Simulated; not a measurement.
# Random alloy of the zinc-blende GaP-InP line, x = 0.875 (64 atoms): from LDA to hybrid functionals

What does exact exchange change in random alloy of the zinc-blende GaP-InP line, x = 0.875 (64 atoms)?

Calculated with an electronic-structure code; Kohn-Sham DFT, PBE, PAW (set soft_2), plane waves.

### 1. Starting point

The cell holds 64 atoms: 28 In, 32 P and 4 Ga. Cell: a = 11.807 Å, b = 11.807 Å, c = 11.807 Å, α = 90.0°, β = 90.0°, γ = 90.0°. It derives from GaP (zinc-blende GaP-InP) and InP, repeated 2×2×2. Zinc-blende GaP-InP: 64 atoms, 28 of 32 Ga sites given to In at random, cell and internal coordinates interpolated linearly between the end members (Vegard's rule); not relaxed, displaced by a Gaussian of 0.02 Å. Lattice constants are starting values near those of PBE.

Before any run, some limits are plain. The host structure and its lattice constant were typed by rule, without a check against the phase diagram. The Brillouin zone is sampled at Γ only, in a cell whose shortest periodic width is 12 Å.

### 2. Plane-wave single point

This run is the reference for what follows, at a cutoff of 420 eV.

Input file input.yaml:

```yaml
crystal:
  lattice:
    - [11.8075, 0.0, 0.0]
    - [0.0, 11.8075, 0.0]
    - [0.0, 0.0, 11.8075]
  atoms:
    - { symbol: In, position: [0.00275, 0.99896, 0.99911] }
    - { symbol: P, position: [0.12318, 0.12647, 0.1211] }
    - { symbol: Ga, position: [0.00296, 0.24871, 0.25054] }
    - { symbol: P, position: [0.12458, 0.37748, 0.37151] }
    - { symbol: Ga, position: [0.24945, 0.99935, 0.25192] }
    - { symbol: P, position: [0.37314, 0.12471, 0.37351] }
    - { symbol: In, position: [0.25007, 0.25099, 0.99814] }
    - { symbol: P, position: [0.37694, 0.37653, 0.12585] }
    - { symbol: In, position: [0.00153, 0.99884, 0.49979] }
    - { symbol: P, position: [0.12341, 0.12455, 0.6259] }
    - { symbol: In, position: [0.99883, 0.24933, 0.74884] }
    - { symbol: P, position: [0.12357, 0.37386, 0.87498] }
    - { symbol: In, position: [0.24811, 0.0004, 0.75281] }
    - { symbol: P, position: [0.37626, 0.12468, 0.8735] }
    - { symbol: In, position: [0.24873, 0.25287, 0.50009] }
    - { symbol: P, position: [0.37392, 0.37532, 0.62856] }
    - { symbol: In, position: [0.0002, 0.50105, 0.00051] }
    - { symbol: P, position: [0.1244, 0.62306, 0.12441] }
    - { symbol: In, position: [0.99965, 0.75099, 0.25142] }
    - { symbol: P, position: [0.12658, 0.87548, 0.3765] }
    - { symbol: In, position: [0.24872, 0.50212, 0.25087] }
    - { symbol: P, position: [0.3745, 0.62583, 0.37487] }
    - { symbol: In, position: [0.25192, 0.75257, 0.0037] }
    - { symbol: P, position: [0.37263, 0.87255, 0.12415] }
    - { symbol: In, position: [0.00027, 0.50148, 0.50053] }
    - { symbol: P, position: [0.12157, 0.62448, 0.6264] }
    - { symbol: In, position: [0.00039, 0.75129, 0.74962] }
    - { symbol: P, position: [0.12466, 0.87532, 0.87569] }
    - { symbol: In, position: [0.25034, 0.5002, 0.74886] }
    - { symbol: P, position: [0.37564, 0.62521, 0.87691] }
    - { symbol: In, position: [0.25203, 0.75031, 0.49936] }
    - { symbol: P, position: [0.37392, 0.87572, 0.62513] }
    - { symbol: Ga, position: [0.49942, 7.0e-05, 0.99895] }
    - { symbol: P, position: [0.62618, 0.12424, 0.12707] }
    - { symbol: In, position: [0.50068, 0.25101, 0.24815] }
    - { symbol: P, position: [0.62529, 0.37625, 0.37338] }
    - { symbol: In, position: [0.74955, 6.0e-05, 0.24767] }
    - { symbol: P, position: [0.87553, 0.12643, 0.37354] }
    - { symbol: In, position: [0.75059, 0.24778, 0.99993] }
    - { symbol: P, position: [0.87226, 0.3769, 0.12569] }
    - { symbol: Ga, position: [0.49996, 0.99869, 0.50216] }
    - { symbol: P, position: [0.62833, 0.12185, 0.62709] }
    - { symbol: In, position: [0.50276, 0.25057, 0.74797] }
    - { symbol: P, position: [0.62646, 0.37469, 0.87398] }
    - { symbol: In, position: [0.74792, 0.00093, 0.75134] }
    - { symbol: P, position: [0.87394, 0.12588, 0.87306] }
    - { symbol: In, position: [0.75136, 0.25008, 0.49968] }
    - { symbol: P, position: [0.87483, 0.37647, 0.62627] }
    - { symbol: In, position: [0.5009, 0.50023, 0.00013] }
    - { symbol: P, position: [0.62605, 0.62539, 0.12616] }
    - { symbol: In, position: [0.49947, 0.74588, 0.25176] }
    - { symbol: P, position: [0.6287, 0.87575, 0.37483] }
    - { symbol: In, position: [0.74977, 0.4998, 0.25003] }
    - { symbol: P, position: [0.8731, 0.62412, 0.37331] }
    - { symbol: In, position: [0.75042, 0.7495, 0.00084] }
    - { symbol: P, position: [0.8747, 0.87667, 0.12536] }
    - { symbol: In, position: [0.50371, 0.49679, 0.4989] }
    - { symbol: P, position: [0.62653, 0.62928, 0.62458] }
    - { symbol: In, position: [0.50007, 0.74962, 0.75226] }
    - { symbol: P, position: [0.62451, 0.87615, 0.87446] }
    - { symbol: In, position: [0.74784, 0.50053, 0.75085] }
    - { symbol: P, position: [0.87719, 0.62481, 0.87395] }
    - { symbol: In, position: [0.75095, 0.75041, 0.50048] }
    - { symbol: P, position: [0.87488, 0.87697, 0.62563] }
kpoints:
  mp_grid: { grid: [1, 1, 1] }
hamiltonian:
  xc: pbe
scf:
  occupations: { method: fermi_dirac, width: 0.05 }
output:
  forces: true
  stress: true
  populations: true
  dos:
    method: { smearing: { sigma: 0.08 } }
    de: 0.1
    projected: { site_lists: { Ga: [Ga], In: [In], P: [P] } }
  eigenvalues: true
  write_density: true
  write_potential: true
  volumetric_format: npy
```

Run with:

```console
> dft run input.yaml --threads 4 --pin off --max-ram 8192MiB --backend cpu --events-out ev --progress --plain --runs-dir out
```

Numbers of over 12 decimals in the logs are rounded to 6 here.

Log:

```text
Engine: dft, x86_64-unknown-linux-gnu
Pseudopotentials: kind: paw
Pseudopotential: In, paw, valence charge 13, recommended cutoff 420 eV (normal), In.paw
Pseudopotential: P, paw, valence charge 5, recommended cutoff 420 eV (normal), P.paw
Pseudopotential: Ga, paw, valence charge 13, recommended cutoff 420 eV (normal), Ga.paw
[... 5 lines on functional and potentials left out ...]
Crystal: 64 atoms, lattice volume = 1646.167 Å³
Basis set: ecut = 420 eV, 32231 PW (Γ), exchange–correlation on 160×160×160 points (8 copies of the dense FFT grid, shifted against one another)
Bands: 352, of which v1, the nominal top of the filled ones, is band 288 counted from 1 (287 counted from 0)
Symmetry: 1 space group operations
Space group: P1 (ITA 1), of the structure as read, at distance tolerance 1.2e-4 Å
k-points: 1
[... 7 lines on functional and potentials left out ...]
Initial density: superposition of atomic densities (neutral atoms: chi_scale 0, normalization atom), corrected by the library's trained network
Initial wavefunctions: pseudopotential atomic-orbital guess
Functional: x = pbe(κ = 0.804, μ = 0.219515), c = pbe(β = 0.066725)
SCF iter   1: F=—  HF=-196064.451655 eV  |F-HF|=—  |Δ(HF+E_count)|=         —  Δρ=8.62e-4  dr2=1.68e-2  ethr=1.77e-3  ⟨swp⟩=7.0  Hψ=1512  notcnv=0  defer=41
preconditioner: auto → Resta (q_TF=auto, 2.290 Å⁻¹)  ε∞=3.7  [insulator: Δε(μ)=0.477 eV  Ē_g=13.258 eV  σ=0.050 eV  W_gap=0.98  n_scr=340 (ndim 8)  ℏωp=22.0 eV  f_vac=0.027  D(μ)=0.98/eV (n_scr^D=0)  ε∞_Penn≈3.7]
SCF iter   2: F=—  HF=-196064.419915 eV  |F-HF|=—  |Δ(HF+E_count)|=   3.17e-2  Δρ=4.13e-4  dr2=3.20e-3  ethr=2.92e-6  ⟨swp⟩=3.0  Hψ=764  notcnv=0  defer=47
SCF iter   3: F=—  HF=-196064.421231 eV  |F-HF|=—  |Δ(HF+E_count)|=   1.32e-3  Δρ=1.64e-4  dr2=4.47e-4  ethr=5.56e-7  ⟨swp⟩=2.0  Hψ=593  notcnv=0  defer=47
SCF iter   4: F=—  HF=-196064.421452 eV  |F-HF|=—  |Δ(HF+E_count)|=   2.22e-4  Δρ=6.52e-5  dr2=9.37e-5  ethr=7.76e-8  ⟨swp⟩=2.0  Hψ=586  notcnv=0  defer=47
SCF iter   5: F=—  HF=-196064.421103 eV  |F-HF|=—  |Δ(HF+E_count)|=   3.49e-4  Δρ=2.55e-5  dr2=1.76e-5  ethr=1.63e-8  ⟨swp⟩=2.0  Hψ=594  notcnv=0  defer=47
SCF iter   6: F=—  HF=-196064.421129 eV  |F-HF|=—  |Δ(HF+E_count)|=   2.57e-5  Δρ=8.53e-6  dr2=2.21e-6  ethr=3.06e-9  ⟨swp⟩=2.0  Hψ=586  notcnv=0  defer=47
SCF iter   7: F=—  HF=-196064.421131 eV  |F-HF|=—  |Δ(HF+E_count)|=   2.23e-6  Δρ=2.67e-6  dr2=2.85e-7  ethr=3.84e-10  ⟨swp⟩=3.0  Hψ=603  notcnv=0  defer=47
SCF iter   8: F=-196064.421132 eV  HF=-196064.421132 eV  |F-HF|=3.10e-8  |Δ(HF+E_count)|=   1.90e-7  Δρ=1.02e-6  dr2=5.25e-8  ethr=1.74e-11  ⟨swp⟩=23.0  Hψ=2943  notcnv=0
SCF 1 converged in 8 iterations: F = -196064.421132 eV  dr2 = 5.25e-8
  greatest PAW one-centre occupation: 0.995 electrons in one spin orbital (limit 2), on the Ga atom at site 40 (counted from 0), in its partial waves of l = 2
SCF converged after 8 iterations
Free energy (F): -196064.421132 eV
Harris-Foulkes:  -196064.421132 eV  (|F-HF|=3.10e-8)
Internal energy: -196064.405647 eV  (E = F + TS)
E sigma→0 (E₀):  -196064.413389 eV
Entropy (-TS):   -0.015485 eV (-0.242 meV/atom)
Fermi energy:    6.759149 eV
--- Per-component energies (eV) ---
  E_band       = -1956.960909
  E_kinetic    = 9501.362305
  E_local      = -48971.451464  (includes V_loc(G=0)·N_el)
  E_nonlocal   = 13076.596962
  E_hartree    = 19903.743496
  E_xc         = -8249.296184
  E_vxc        = -4927.944950  (∫ρ·V_xc dr)
  E_paw        = -142551.337394  (= ΣΔE_a)
  E_vpaw       = -10443.018125  (= ΣTr[D̂ρ^β])
  E_aug_tail   = 0.000327  (compensation charges beyond the density's cutoff)
  E_ewald      = -38774.023695
  E_smearing   = -0.015485  (= −TS)
  E_closure    = 0.000000  (closes the sum)
  Σ components = -196064.421132   (vs F -196064.421132, Δ=0.00e0)
--- Forces (eV/Å), atoms counted from 1 ---
  atom   1  In    -0.49644855     0.14403041    -0.03200291
  atom   2  P      0.26456204    -0.02241193     1.50707511
  atom   3  Ga    -0.27271058     0.11715143    -0.14955560
  atom   4  P     -0.60072341    -0.75601540    -0.17525536
  atom   5  Ga    -0.02072958     0.08093657    -0.19636874
  atom   6  P      0.15334366    -0.97339706     0.16479265
  atom   7  In     0.23122862     0.03635954     0.13660807
  atom   8  P     -0.29907148    -0.01752095    -0.11147407
  atom   9  In    -0.19540831     0.24108164    -0.03525526
  atom  10  P      0.20785604     0.10885797    -0.11596067
  atom  11  In     0.00716318     0.08832868     0.04598641
  atom  12  P      0.06913888     0.17792352    -0.11927998
  atom  13  In     0.13882454     0.02647294    -0.24757485
  atom  14  P      0.59549392    -0.41603545     0.67128450
[...]
atom  63  In     0.17301773     0.13101402    -0.08204065
  atom  64  P     -0.00461033    -0.09310011     0.01213596
  max |Σ_I F_I| component: 6.65e-6 eV/Å
--- Stress (GPa, compression-positive) ---
        0.502900       0.018926      -0.048148
        0.018926       0.518665       0.080445
       -0.048148       0.080445       0.503417
  P = ⅓ Tr σ = 0.5083 GPa (5.083 kbar)
--- Band table (eV) ---
  k-point 0: bands = ["-8.0784", "-8.0728", "-8.0695", "-8.0687", [... 336 levels ...], "11.1934", "11.2183", "11.2328", "11.2472", "11.2670", "11.2806", "11.4518", "11.4660", "11.4711", "11.4763", "11.4876", "11.5046"]
--- Löwdin populations: 64 sites ---
  site symbol       q [e]
     0     In     12.6760
     1      P      5.1785
     2     Ga     12.8815
[...]
63      P      5.2838
  spilling = 0.002337 (of n_electrons = 576.000000)
```

Wall time 16 s (4 threads of AMD EPYC 9B14 (Zen 4), shared host); peak memory 2 GiB; 59 s of CPU time.

The column dr2 measures how far the density is from self-consistency, as an energy; F and HF (Harris–Foulkes) agree once it is small.

The run gave:

```yaml
free_energy: -196064.4211 eV
free_energy_per_atom: -3063.5066 eV/atom
scf_cycles: 8
pressure: 0.5083 GPa
r_m_s_force_component: 0.3554 eV/Å
longest_force: 1.715 eV/Å
fermi_energy: 6.759 eV
spacing_of_highest_filled_and_lowest_empty_level: 0.4707 eV
spilling_of_the_projection: 0.002337
```

The r.m.s. force component of 0.36 eV/Å and the pressure of 0.51 GPa set the scale for the differences below.

### 3. Functional HSE06

HSE06 mixes in a quarter of exact exchange at short range, which counters self-interaction, at a higher cost.

This step: Kohn-Sham DFT, HSE06, PAW (set soft_2), plane waves.

Edit input.yaml of step 2 so:

```diff
@@ -10,3 +10,3 @@
 hamiltonian:
-  xc: pbe
+  xc: hse06
 scf:
@@ -22,4 +22 @@
   eigenvalues: true
-  write_density: true
-  write_potential: true
-  volumetric_format: npy
```

Log:

```text
Warning: output.stress: scf.convergence.dr2_threshold = 1e-7 eV (the SCF's general default) is looser than the 1.6e-9 eV advised for a printed stress (1e-10 eV for each atom of the cell: 64, of which 16 are counted). What an SCF threshold leaves in a stress goes as its square root, and in the free energy as the threshold itself, and one threshold admits the most on a small cell: [...]
Warning: output.stress: scf.exx.energy_threshold = 1e-6 eV is looser than the 1.6e-7 eV advised for a stress under a hybrid functional (1e-8 eV for each atom of the cell: 64, of which 16 are counted). Every SCF of the exchange loop can meet its threshold on dr2 while the loop round them stops early: [...]
[...]
Crystal: 64 atoms, lattice volume = 1646.167 Å³
Basis set: ecut = 420 eV, 32231 PW (Γ), exchange–correlation on 160×160×160 points (8 copies of the dense FFT grid, shifted against one another)
Bands: 352, of which v1, the nominal top of the filled ones, is band 288 counted from 1 (287 counted from 0)
Symmetry: 1 space group operations
[...]
k-points: 1
[...]
SCF iter   1: F=—  HF=-196064.356607 eV  |F-HF|=—  |Δ(HF+E_count)|=         —  Δρ=1.38e-3  dr2=3.02e-2  ethr=1.77e-3  ⟨swp⟩=20.0  Hψ=1895  notcnv=9
[...]
SCF iter   6: F=—  HF=-196064.394848 eV  |F-HF|=—  |Δ(HF+E_count)|=   4.45e-5  Δρ=2.25e-5  dr2=3.31e-5  ethr=4.67e-8  ⟨swp⟩=7.0  Hψ=807  notcnv=0  defer=5
SCF iter   7: F=-196064.394847 eV  HF=-196064.394852 eV  |F-HF|=4.66e-6  |Δ(HF+E_count)|=   4.25e-6  Δρ=1.45e-5  dr2=9.50e-6  ethr=5.74e-9  ⟨swp⟩=5.0  Hψ=803  notcnv=0  defer=5
SCF 1 stopped early in 7 iterations: F = -196064.394847 eV  dr2 = 9.50e-6
[...]
Exchange kernel: α = 0.2500, screened, ω = 0.2079 Å⁻¹, Wigner–Seitz truncation, v(0) = 974.0361 eV·Å³, q-mesh 1×1×1, nearest image of the exchange supercell L = 11.81 Å, pair-density grid 54×54×54, without the augmentation charges, whose exchange is taken in its separable form (sized by the pseudopotential files, 80×80×80 at the most)
Frozen-core exchange: fock
SCF iter   1: F=—  HF=-196194.997032 eV  |F-HF|=—  |Δ(HF+E_count)|=         —  Δρ=6.43e-3  dr2=3.52e-1  ethr=1.65e-8  ⟨swp⟩=20.0  Hψ=2885  notcnv=3
[...]
SCF iter   7: F=—  HF=-196195.077436 eV  |F-HF|=—  |Δ(HF+E_count)|=   3.45e-3  Δρ=1.30e-4  dr2=2.88e-4  ethr=1.65e-8  ⟨swp⟩=6.0  Hψ=1402  notcnv=0  defer=1
SCF iter   8: F=-196195.077343 eV  HF=-196195.077357 eV  |F-HF|=1.39e-5  |Δ(HF+E_count)|=   7.83e-5  Δρ=2.85e-5  dr2=2.89e-5  ethr=1.65e-8  ⟨swp⟩=4.0  Hψ=780  notcnv=0
SCF 2 stopped early in 8 iterations: F = -196195.077343 eV  dr2 = 2.89e-5
  Residual-converged pass: ⟨swp⟩=5.0  Hψ=1070  notcnv=0  max |occ|·‖R‖ = 5.3e-6 eV (tolerance 6.7e-6 eV)  dr2=2.84e-5  dr2_onsite=1.11e-6  max |Δocc| = 1.9e-11
hybrid outer 1: dexx = +2.194e-1 eV, tail = 3.29e-4 eV
[...]
Frozen-core exchange: fock
SCF iter   1: F=—  HF=-196195.071577 eV  |F-HF|=—  |Δ(HF+E_count)|=         —  Δρ=4.50e-5  dr2=3.31e-5  ethr=2.85e-7  ⟨swp⟩=15.0  Hψ=981  notcnv=0
[...]
SCF iter   7: F=—  HF=-196195.071589 eV  |F-HF|=—  |Δ(HF+E_count)|=   2.96e-7  Δρ=1.25e-6  dr2=3.60e-8  ethr=3.53e-12  ⟨swp⟩=8.0  Hψ=1322  notcnv=0  defer=14
SCF iter   8: F=-196195.071589 eV  HF=-196195.071589 eV  |F-HF|=5.24e-10  |Δ(HF+E_count)|=   1.20e-8  Δρ=2.53e-7  dr2=3.06e-9  ethr=3.53e-12  ⟨swp⟩=6.0  Hψ=802  notcnv=0  defer=6
SCF 3 converged in 8 iterations: F = -196195.071589 eV  dr2 = 3.06e-9
[...]
hybrid outer 2: dexx = +1.174e-5 eV, tail = 8.07e-8 eV, Δε = 4.17e-3 eV (about 8.31e-5 eV left of the loop's levels), ΔF = 3.93e-3 eV/Å (tail 4.26e-4)
[...]
Frozen-core exchange: fock
SCF iter   1: F=—  HF=-196195.071588 eV  |F-HF|=—  |Δ(HF+E_count)|=         —  Δρ=6.74e-7  dr2=7.06e-9  ethr=7.01e-11  ⟨swp⟩=20.0  Hψ=1244  notcnv=6
[...]
SCF iter   2: F=-196195.071588 eV  HF=-196195.071588 eV  |F-HF|=1.02e-9  |Δ(HF+E_count)|=  7.57e-10  Δρ=2.22e-7  dr2=1.75e-9  ethr=2.58e-12 (applied; sched 1.15e-12)  ⟨swp⟩=4.0  Hψ=965  notcnv=0
SCF 4 converged in 2 iterations: F = -196195.071588 eV  dr2 = 1.75e-9
[...]
hybrid SCF converged: 3 outer / 18 inner (+7 warm-up), last move |dexx| = 2.18e-9 eV, tail = 3.78e-9 eV
Stability not checked: this state was not tested for a lower state beside it, because the functional holds exact exchange (a hybrid, or Hartree-Fock), whose exchange loop this test does not read (fock_operator; see scf.lower_state_search)
Free energy (F): -196195.071588 eV
Frozen-core exchange: fock
[...]
Internal energy: -196195.071577 eV  (E = F + TS)
E sigma→0 (E₀):  -196195.071583 eV
Entropy (-TS):   -0.000011 eV (-0.000 meV/atom)
Fermi energy:    6.728900 eV
[...]
Σ components = -196195.071588   (vs F -196195.071588, Δ=0.00e0)
--- Forces (eV/Å), atoms counted from 1 ---
  atom   1  In    -0.51436504     0.15058222    -0.03334032
  atom   2  P      0.27947683    -0.02924048     1.57379239
  atom   3  Ga    -0.29117156     0.12527826    -0.15640278
  atom   4  P     -0.61538471    -0.78901618    -0.16815698
[...]
atom  64  P      0.00472159    -0.10514724     0.00732420
  max |Σ_I F_I| component: 3.25e-5 eV/Å
--- Stress (GPa, compression-positive) ---
       -1.373286       0.015927      -0.044818
        0.015927      -1.356109       0.077936
       -0.044818       0.077936      -1.372455
  P = ⅓ Tr σ = -1.3673 GPa (-13.673 kbar)
--- Band table (eV) ---
[...]
--- Löwdin populations: 64 sites ---
  site symbol       q [e]
     0     In     12.6334
     1      P      5.2213
     2     Ga     12.8324
[...]
63      P      5.3252
  spilling = 0.002429 (of n_electrons = 576.000000)
```

Wall time 4.5 min (4 threads); peak memory 4.5 GiB; 17 min of CPU time.

The program notes that the exchange threshold is loose for the stress and the SCF threshold is loose for the stress.

Forces differ from the reference by 15 meV/Å r.m.s., 4.3 % of their size; the pressure by -1.9 GPa and the gap by +0.82 eV. It took 4.5 min and 25 cycles; the reference's time can't be set against it, since the two runs asked for unlike analyses.

Numbers from this run:

| Item | Value |
| --- | --- |
| free energy | -196195.0716 eV |
| free energy per atom | -3065.5480 eV/atom |
| SCF cycles | 25 |
| pressure | -1.367 GPa |
| r.m.s. force component | 0.3697 eV/Å |
| longest force | 1.777 eV/Å |
| Fermi energy | 6.729 eV |
| gap (highest filled to lowest empty level) | 1.287 eV |
| spilling of the projection | 0.002429 |

Length of the force by element:

| element | coordination | atoms | mean length of the force (eV/Å) | spread | least | most |
| --- | --- | --- | --- | --- | --- | --- |
| Ga | all | 4 | 0.208 | 0.0983 | 0.0788 | 0.353 |
| In | all | 28 | 0.306 | 0.167 | 0.0531 | 0.778 |
| P | all | 32 | 0.697 | 0.471 | 0.105 | 1.78 |

Löwdin charges by element (they lack the spilled electrons, 0.022 e an atom on average):

| element | coordination | atoms | mean charge (e) | spread | least | most |
| --- | --- | --- | --- | --- | --- | --- |
| Ga | all | 4 | 0.168 | 7.0e-4 | 0.168 | 0.169 |
| In | all | 28 | 0.366 | 0.0018 | 0.361 | 0.37 |
| P | all | 32 | -0.297 | 0.034 | -0.325 | -0.221 |

Charge against the make-up of the first shell:

| In neighbours of P | atoms | mean charge (e) |
| --- | --- | --- |
| 2 | 3 | -0.222 |
| 3 | 10 | -0.271 |
| 4 | 19 | -0.323 |

Density of states as counts of states in windows of 1 eV (from the Fermi level), total and the larger projections:

| from (eV) | to (eV) | total | P p | In p | In s | P s |
| --- | --- | --- | --- | --- | --- | --- |
| -14 | -13 | 2.0 | 0.0 | 0.0 | 0.8 | 1.1 |
| -13 | -12 | 12.0 | 0.4 | 2.4 | 2.2 | 6.2 |
| -12 | -11 | 32.0 | 0.8 | 6.4 | 3.8 | 18.3 |
| -11 | -10 | 18.0 | 0.0 | 4.5 | 0.0 | 12.0 |
| -10 | -8 | 0.0 | 0.0 | 0.0 | 0.0 | 0.0 |
| -8 | -7 | 1.2 | 0.6 | 0.0 | 0.3 | 0.0 |
| -7 | -6 | 25.1 | 12.1 | 1.4 | 9.2 | 0.2 |
| -6 | -5 | 23.6 | 11.1 | 2.0 | 6.8 | 2.3 |
| -5 | -4 | 12.0 | 6.1 | 0.2 | 3.0 | 2.1 |
| -4 | -3 | 59.9 | 37.9 | 17.3 | 1.0 | 0.3 |
| -3 | -2 | 24.0 | 17.9 | 4.9 | 0.0 | 0.0 |
| -2 | -1 | 40.1 | 31.4 | 6.9 | 0.0 | 0.0 |
| -1 | 0 | 6.0 | 5.4 | 0.4 | 0.0 | 0.0 |
| 0 | 1 | 2.0 | 0.0 | 0.0 | 0.9 | 0.8 |
| 1 | 2 | 15.0 | 1.2 | 5.0 | 2.4 | 3.5 |
| 2 | 3 | 26.0 | 5.5 | 7.9 | 5.4 | 2.1 |
| 3 | 4 | 27.1 | 6.6 | 6.0 | 6.6 | 3.9 |

The curve was stored every 0.10 eV, coarse against its broadening of 0.08 eV, so these counts are rough.

Between -18 and -14 eV lie 320 more states.

The levels nearest the highest filled one (over half full), pooled over k-points and spins:

| level less the highest filled one (eV) | occupation |
| --- | --- |
| -1.00 | 2 |
| -0.982 | 2 |
| -0.978 | 2 |
| -0.0307 | 2 |
| -0.0287 | 2 |
| 0 | 2 |
| 1.29 | 0 |
| 1.94 | 0 |
| 2.07 | 0 |
| 2.11 | 0 |
| 2.22 | 0 |
| 2.38 | 0 |

[end of part 1 of 3]

[Logs are printed without paths, hosts, clocks, repeated set-up lines and the standing remarks that a program may print on its own settings, such as how far it seeks lower states.]

[Hosts, paths, dates, database ids (printed as entryN), source tags and the programs' standing remarks are cut or masked in the printed files.]
